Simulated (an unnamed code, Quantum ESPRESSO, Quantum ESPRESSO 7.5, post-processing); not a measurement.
## Ti chain with one S atom in line: ballistic transmission

How well does the junction conduct in the ballistic limit? It is: Ti chain with one S atom in line.

Calculated with Quantum ESPRESSO 7.5; plane-wave DFT, PBEsol, GBRV ultrasoft pseudopotentials (cross-check by the unnamed code with PAW datasets).

This is a report of a sequence of runs, with most program output left out.

## Step 1: Starting point

The cell holds 15 atoms: 14 Ti and 1 S. Its edges and angles: a = 7.500 Å, b = 7.500 Å, c = 34.013 Å, α = 90.0°, β = 90.0°, γ = 90.0°. Regions: left lead, 7 atoms (7 Ti); channel, 1 atom (1 S); right lead, 7 atoms (7 Ti). Vacuum lies along a and b. The structure is stacked along c, and the current runs across the ab planes.

## Step 2: Self-consistent run

One periodic cell holds a stretch of lead, the junction and more lead; the atoms stay as built.

Input file scf.in:

```
&control
  prefix = 'scf'
  outdir = './out'
  pseudo_dir = './pseudo'
  calculation = 'scf'
  tprnfor = .true.
/
&system
  ibrav = 0
  nat = 15
  ntyp = 2
  ecutwfc = 34
  ecutrho = 170
  occupations = 'smearing'
  smearing = 'mv'
  degauss = 0.01
/
&electrons
  conv_thr = 1e-07
  mixing_beta = 0.25
  electron_maxstep = 120
  mixing_mode = 'local-TF'
/
ATOMIC_SPECIES
  Ti  47.8670  ti_pbesol_v1.4.uspp.F.UPF
  S   32.0600  s_pbesol_v1.4.uspp.F.UPF
CELL_PARAMETERS angstrom
  7.50000000000000 0.00000000000000 0.00000000000000
  0.00000000000000 7.50000000000000 0.00000000000000
  0.00000000000000 0.00000000000000 34.01280000000000
ATOMIC_POSITIONS crystal
  Ti  0.500000000000 0.500000000000 0.000000000000
  Ti  0.500000000000 0.500000000000 0.067621601280
  Ti  0.500000000000 0.500000000000 0.135243202559
  Ti  0.500000000000 0.500000000000 0.202864803839
  Ti  0.500000000000 0.500000000000 0.270486405118
  Ti  0.500000000000 0.500000000000 0.338108006398
  Ti  0.500000000000 0.500000000000 0.405729607677
  S   0.500000000000 0.500000000000 0.466189199360
  Ti  0.500000000000 0.500000000000 0.526648791043
  Ti  0.500000000000 0.500000000000 0.594270392323
  Ti  0.500000000000 0.500000000000 0.661891993602
  Ti  0.500000000000 0.500000000000 0.729513594882
  Ti  0.500000000000 0.500000000000 0.797135196161
  Ti  0.500000000000 0.500000000000 0.864756797441
  Ti  0.500000000000 0.500000000000 0.932378398720
K_POINTS automatic
  1 1 3 0 0 0
```

On the command line:

```
$ OMP_NUM_THREADS=1 mpirun -n 4 pw.x -nk 1 -in scf.in > scf.out
```

Numbers from this step:

| Item | Value |
| --- | --- |
| free energy | -22968.9130 eV |
| Fermi energy | -1.216 eV |

The run needed 55 iterations to bring the estimated error under 1e-07 Ry; the largest force on any atom, held or free, is 4.44 eV/Å.

## Step 3: Transmission with pwcond.x

prefixt takes both regions from one run: the lead from 0 to bdl, the scattering region from bdl to bds (units of alat). ikind = 1 puts the same lead on both sides. The program's T_tot counts both spins in a run without spin; the tables below give T per spin.

Input file cond.in:

```
&inputcond
  outdir = './out'
  prefixt = 'scf'
  tran_file = 'cond.dat'
  bdl = 0.6133333333
  bds = 4.5350400000
  ikind = 1
  ewind = 4.0
  epsproj = 1e-05
  nz1 = 7
  energy0 = 2.0
  denergy = -0.1
/
1
  0.00000000 0.00000000 1.00000000
41
```

On the command line:

```
$ OMP_NUM_THREADS=1 mpirun -n 4 pwcond.x -in cond.in > cond.out
```

Numbers from this step:

```
lead channels at the Fermi level, one spin : 6
transmission at the Fermi level, one spin  : 2.378
conductance                                : 2.378 G₀
```

Per spin. Open channels against energy, zero at the Fermi level:

energy (eV), open channels and a bar from the least value:
```
    -2.00       1.00 
    -1.90       1.00 
    -1.80       1.00 
    -1.70       1.00 
    -1.60       1.00 
    -1.50       1.00 
    -1.40       1.00 
    -1.20       3.00 ############
    -1.10       3.00 ############
    -1.00       4.00 ##################
    -0.90       4.00 ##################
    -0.80       4.00 ##################
    -0.70       4.00 ##################
    -0.60       4.00 ##################
    -0.50       4.00 ##################
    -0.40       4.00 ##################
    -0.30       4.00 ##################
    -0.20       4.00 ##################
    -0.10       4.00 ##################
     0.00       6.00 ##############################
     0.10       6.00 ##############################
     0.20       6.00 ##############################
     0.30       6.00 ##############################
     0.40       6.00 ##############################
     0.50       6.00 ##############################
     0.60       6.00 ##############################
     0.70       5.00 ########################
     0.80       6.00 ##############################
     0.90       6.00 ##############################
     1.00       6.00 ##############################
     1.10       4.00 ##################
     1.20       4.00 ##################
     1.40       3.00 ############
     1.50       4.00 ##################
     1.60       2.00 ######
     1.70       2.00 ######
     1.80       2.00 ######
     1.90       2.00 ######
     2.00       2.00 ######
```

Per spin. The transmission by energy, zero at the Fermi level:

energy (eV), transmission and a bar:
```
    -2.00       0.11 #
    -1.90       0.12 #
    -1.70       0.13 #
    -1.60       0.13 #
    -1.40       0.12 #
    -1.30       0.23 ###
    -1.20       0.54 #######
    -1.00       1.07 #############
    -0.90       1.34 #################
    -0.80       1.57 ####################
    -0.60       1.81 #######################
    -0.50       1.87 ########################
    -0.30       2.04 ##########################
    -0.20       2.14 ###########################
    -0.10       2.20 ############################
     0.00       2.38 ##############################
     0.10       2.28 #############################
     0.20       2.24 ############################
     0.30       2.04 ##########################
     0.50       1.85 #######################
     0.60       1.76 ######################
     0.80       1.61 ####################
     0.90       1.51 ###################
     1.00       1.39 #################
     1.10       1.88 ########################
     1.20       1.50 ###################
     1.30       0.72 #########
     1.40       0.02 
     1.50       0.74 #########
     1.60       0.71 #########
     1.70       0.69 ########
     1.90       0.65 ########
     2.00       0.63 ########
```

The run is unpolarised; a magnetic state was not tried, may lie lower and would change T.

At no point does T exceed the number of channels. That doesn't clear the run: at some energies its lead has fewer channels than the second code's.

## Step 4: Transmission with pwcond.x, with ewind = 1.0

How much does a setting matter? One run is repeated with a change.

cond.w.in is the input of step 3 with these lines changed:

```diff
@@ -3,3 +3,3 @@
   prefixt = 'scf'
-  tran_file = 'cond.dat'
+  tran_file = 'cond.w.dat'
   bdl = 0.6133333333
@@ -7,3 +7,3 @@
   ikind = 1
-  ewind = 4.0
+  ewind = 1.0
   epsproj = 1e-05
```

On the command line:

```
$ OMP_NUM_THREADS=1 mpirun -n 4 pwcond.x -in cond.w.in > cond.w.out
```

The run ended with an error.

## Step 5: Transmission with pwcond.x, with nenergy = 0

Another try, with an input changed as a hurried user might.

cond.bad.in is the input of step 3 with these lines changed:

```diff
@@ -3,3 +3,3 @@
   prefixt = 'scf'
-  tran_file = 'cond.dat'
+  tran_file = 'cond.bad.dat'
   bdl = 0.6133333333
@@ -15,2 +15,2 @@
   0.00000000 0.00000000 1.00000000
-41
+0
```

On the command line:

```
$ OMP_NUM_THREADS=1 mpirun -n 4 pwcond.x -in cond.bad.in > cond.bad.out
```

The run finished, but its numbers are not taken as the system's. The fault: no energies.

## Step 6: The same in the unnamed code

As a check, the same structure is run in the unnamed code.

Level of this step: plane-wave DFT, PBEsol, unnamed-code PAW (unnamed code).

Input file input.yaml:

```yaml
crystal:
  lattice:
    - [7.5, 0.0, 0.0]
    - [0.0, 7.5, 0.0]
    - [0.0, 0.0, 34.0128]
  atoms:
    - { symbol: Ti, position: [0.5, 0.5, 0.0] }
    - { symbol: Ti, position: [0.5, 0.5, 0.0676216013] }
    - { symbol: Ti, position: [0.5, 0.5, 0.1352432026] }
    - { symbol: Ti, position: [0.5, 0.5, 0.2028648038] }
    - { symbol: Ti, position: [0.5, 0.5, 0.2704864051] }
    - { symbol: Ti, position: [0.5, 0.5, 0.3381080064] }
    - { symbol: Ti, position: [0.5, 0.5, 0.4057296077] }
    - { symbol: S, position: [0.5, 0.5, 0.4661891994] }
    - { symbol: Ti, position: [0.5, 0.5, 0.526648791] }
    - { symbol: Ti, position: [0.5, 0.5, 0.5942703923] }
    - { symbol: Ti, position: [0.5, 0.5, 0.6618919936] }
    - { symbol: Ti, position: [0.5, 0.5, 0.7295135949] }
    - { symbol: Ti, position: [0.5, 0.5, 0.7971351962] }
    - { symbol: Ti, position: [0.5, 0.5, 0.8647567974] }
    - { symbol: Ti, position: [0.5, 0.5, 0.9323783987] }
kpoints:
  mp_grid: { grid: [1, 1, 4] }
hamiltonian:
  xc: pbesol
scf:
  occupations: { method: fermi_dirac, width: 0.1 }
  convergence: { dr2_threshold: 1.0e-08 }
output:
  transmission:
    leads: [[0, 1]]
    e_range: [-2.0, 2.0]
    de: 0.05
    kmesh: [1, 1]
    reduced_basis: true
  write_potential: true
  write_density: true
  volumetric_format: npy
  elf: true
```

On the command line:

```
$ dft run input.yaml --threads 4 --pin off --max-ram 8192MiB --backend cpu --events-out ev --progress --plain --runs-dir out
```

It took 84 s on 4 threads; peak memory 3.6 GiB; 5.2 min of CPU time.

Numbers from this step:

| Quantity | Value |
| --- | --- |
| free energy | -35467.8155 eV |
| energy at zero smearing | -35466.9411 eV |
| smearing term TS | 1.749 eV |
| Fermi energy | -1.257 eV |
| symmetry operations | 16 |
| transmission at the Fermi level, one spin | 2.202 |
| lead channels at the Fermi level, one spin | 5 |
| step of the lead's Hamiltonian over a period | 15.1 meV |

Per spin. Table of transmission by energy, zero at the Fermi level:

energy (eV), transmission and a bar:
```
    -2.00       0.11 
    -1.85       0.12 
    -1.70       0.13 
    -1.60       0.13 
    -1.45       0.12 
    -1.30       0.11 
    -1.15       0.57 ######
    -1.05       0.77 #########
    -0.90       1.23 ###############
    -0.75       1.58 ####################
    -0.60       1.78 #######################
    -0.50       1.86 ########################
    -0.35       1.98 #########################
    -0.20       2.09 ###########################
    -0.05       2.16 ############################
     0.00       2.20 ############################
     0.05       2.27 #############################
     0.15       2.32 ##############################
     0.20       2.29 ##############################
     0.35       2.08 ###########################
     0.50       1.90 ########################
     0.60       1.80 #######################
     0.75       1.70 ######################
     0.90       1.57 ####################
     1.05       1.38 #################
     1.15       1.22 ###############
     1.30       0.74 #########
     1.45       0.72 ########
     1.60       0.70 ########
     1.70       0.69 ########
     1.85       0.66 ########
     2.00       0.63 #######
```

Per spin. Table of open channels by energy, zero at the Fermi level:

| energy (eV) | open channels |
| --- | --- |
| -2.000 | 1 |
| -1.800 | 1 |
| -1.600 | 1 |
| -1.400 | 1 |
| -1.200 | 3 |
| -1.000 | 4 |
| -0.800 | 4 |
| -0.600 | 4 |
| -0.400 | 4 |
| -0.200 | 4 |
| 0.000 | 5 |
| 0.200 | 6 |
| 0.400 | 6 |
| 0.600 | 6 |
| 0.800 | 6 |
| 1.000 | 6 |
| 1.200 | 6 |
| 1.400 | 4 |
| 1.600 | 4 |
| 1.800 | 2 |
| 2.000 | 2 |

Electrostatic potential energy in the ca plane at fractional y = 0.500, with atoms of Ti and S within 0.2 Å of it. With pseudopotentials it is smooth inside the atoms' cores, unlike the true potential.

Values in eV, 11 rows by 16 columns, each cell a mean:
```
  3   3   3   3   3   3   3   3   3   3   3   3   3   3   3   3
  2   2   2   2   2   3   3   2   3   3   3   2   3   2   2   2
  1   2   1   1   1   2   2   1   2   3   2   1   2   1   1   1
 -4  -1  -5  -1  -4  -2  -2  -4   0   0  -1  -5  -1  -5  -2  -4
-28 -10 -31 -12 -26 -19 -18 -27 -15 -26 -15 -30 -10 -30 -13 -24
-36 -17 -38 -19 -35 -27 -26 -36 -26 -34 -24 -38 -17 -38 -20 -33
-21  -7 -23  -8 -19 -13 -13 -20  -9 -17 -10 -22  -6 -22  -9 -18
 -2   0  -2   0  -2   0   0  -2   1   2   0  -2   0  -2   0  -1
  2   2   2   2   2   2   2   2   3   3   2   2   2   2   2   2
  2   2   2   2   2   3   3   3   3   3   3   3   3   3   2   2
  3   3   3   3   3   3   3   3   3   3   3   3   3   3   3   3
```
Columns run along c (16.0 Å, from fractional 0.20 to 0.67 of the cell; values clipped at the 3rd and 97th percentile), rows up along a (7.5 Å). Atoms in or near the plane, at fractional coordinates: Ti at (0.20, 0.50), Ti at (0.27, 0.50), Ti at (0.34, 0.50), Ti at (0.41, 0.50), S at (0.47, 0.50), Ti at (0.53, 0.50), Ti at (0.59, 0.50), Ti at (0.66, 0.50).

ELF in the ca plane at fractional y = 0.500, with atoms of Ti and S within 0.2 Å of it. It is the smooth field of the valence electrons, not physical close to the nuclei.

Ten even steps from '0' (0.00) to '9' (0.84), each cell a mean:
```
11100000000001110000000000000000000111000000
11111111000011222221100000000012222221100001
22333211111112345543100000000013555432111111
23455321233222468753100011100013677632223321
23576421345322478852111233321113688632245421
12476311256311368741013566642101478621146521
01365200146210147420014789873101256410136410
43343344334334334334325999983244334334334334
67523666633576742366745986894576622476743366
03523612532531441451355940594521631540442451
35523644632553641464555962794554732563642464
66433466433466533356635999994366523456633356
11254211145211135321114899983111245311135311
01466210256310258621013677763101367510146410
12577411356311378852112344431112588631246521
23566422244322478863101111111013688632234321
22344321122212356653100000000013576532122211
12222211111111234432100000000012344321111111
11111110000011111111000000000001111111000000
11000000000001100000000000000000000011000000
```
Columns run along c (16.0 Å, from fractional 0.20 to 0.67 of the cell), rows up along a (7.5 Å). Atoms in or near the plane, at fractional coordinates: Ti at (0.20, 0.50), Ti at (0.27, 0.50), Ti at (0.34, 0.50), Ti at (0.41, 0.50), S at (0.47, 0.50), Ti at (0.53, 0.50), Ti at (0.59, 0.50), Ti at (0.66, 0.50).

The unnamed code finds T = 2.20 against pwcond's 2.38.

## Step 7: All levels side by side

All levels:

| step | T at the Fermi level (per spin) | conductance (G0) | r.m.s. T(E) from the first | CPU time of the step (s) | peak memory (GiB) |
| --- | --- | --- | --- | --- | --- |
| unnamed code | 2.202 | - | 0 | 311.6 | 3.628 |
| pwcond | 2.378 | 2.378 | 0.1698 | - | - |

Per spin. The transmission by energy, zero at the Fermi level:

| energy (eV) | unnamed code | pwcond |
| --- | --- | --- |
| -2.00 | 0.108 | 0.113 |
| -1.90 | 0.117 | 0.121 |
| -1.70 | 0.126 | 0.129 |
| -1.60 | 0.127 | 0.128 |
| -1.40 | 0.119 | 0.116 |
| -1.30 | 0.110 | 0.228 |
| -1.20 | 0.441 | 0.538 |
| -1.00 | 0.931 | 1.07 |
| -0.90 | 1.23 | 1.34 |
| -0.80 | 1.48 | 1.57 |
| -0.60 | 1.78 | 1.81 |
| -0.50 | 1.86 | 1.87 |
| -0.30 | 2.01 | 2.04 |
| -0.20 | 2.09 | 2.14 |
| -0.10 | 2.14 | 2.20 |
| 0.00 | 2.20 | 2.38 |
| 0.10 | 2.31 | 2.28 |
| 0.20 | 2.29 | 2.24 |
| 0.30 | 2.16 | 2.04 |
| 0.50 | 1.90 | 1.85 |
| 0.60 | 1.80 | 1.76 |
| 0.80 | 1.66 | 1.61 |
| 0.90 | 1.57 | 1.51 |
| 1.00 | 1.45 | 1.39 |
| 1.20 | 1.07 | 1.50 |
| 1.30 | 0.737 | 0.716 |
| 1.40 | 0.730 | 0.0237 |
| 1.60 | 0.701 | 0.711 |
| 1.70 | 0.686 | 0.689 |
| 1.90 | 0.652 | 0.646 |
| 2.00 | 0.633 | 0.626 |

## Step 8: The arithmetic

G = 2.38 × 77.48 µS = 184 µS a cell, a resistance of 5.43 kΩ.

## Step 9: Summary of results

| Quantity | Value |
| --- | --- |
| conductance from T at the Fermi level, a cell (G₀ = 2e²/h) | 2.38 G₀ |
| lead channels per spin | 6.00 |
| the same conductance by the unnamed code | 2.20 G₀ |

The junction conducts 2.38 G₀ a cell at the Fermi level (PBEsol, GBRV ultrasoft). At the Fermi level the junction passes 40 % of what the leads offer. At the Fermi level pwcond and the unnamed code differ by 8.0 %. Over -2 to 2 eV, T lies between 0.024 and 2.4 per spin. A band edge of the second code's lead lies within 0.06 eV of the Fermi level, so the channel count there hangs on small shifts and on temperature. pwcond's lead, cut out of the junction cell, has fewer channels than the unnamed code's near 0.7 and 1.4 eV, so its T is in doubt there. The geometry is as built, not relaxed, and the leads are short. The chain ran without spin polarisation; chains of d metals can be magnetic.

[Logs are printed without paths, hosts, clocks, repeated set-up lines and the standing remarks that a program may print on its own settings, such as how far it seeks lower states.]

[Hosts, paths, dates, database ids (printed as entryN), source tags and the programs' standing remarks are cut or masked in the printed files.]

[Maps of the electrostatic potential energy from the unnamed code leave out the sawtooth potential of an applied field or a dipole correction, so their vacuum need not be flat; planar profiles and work functions include it.]
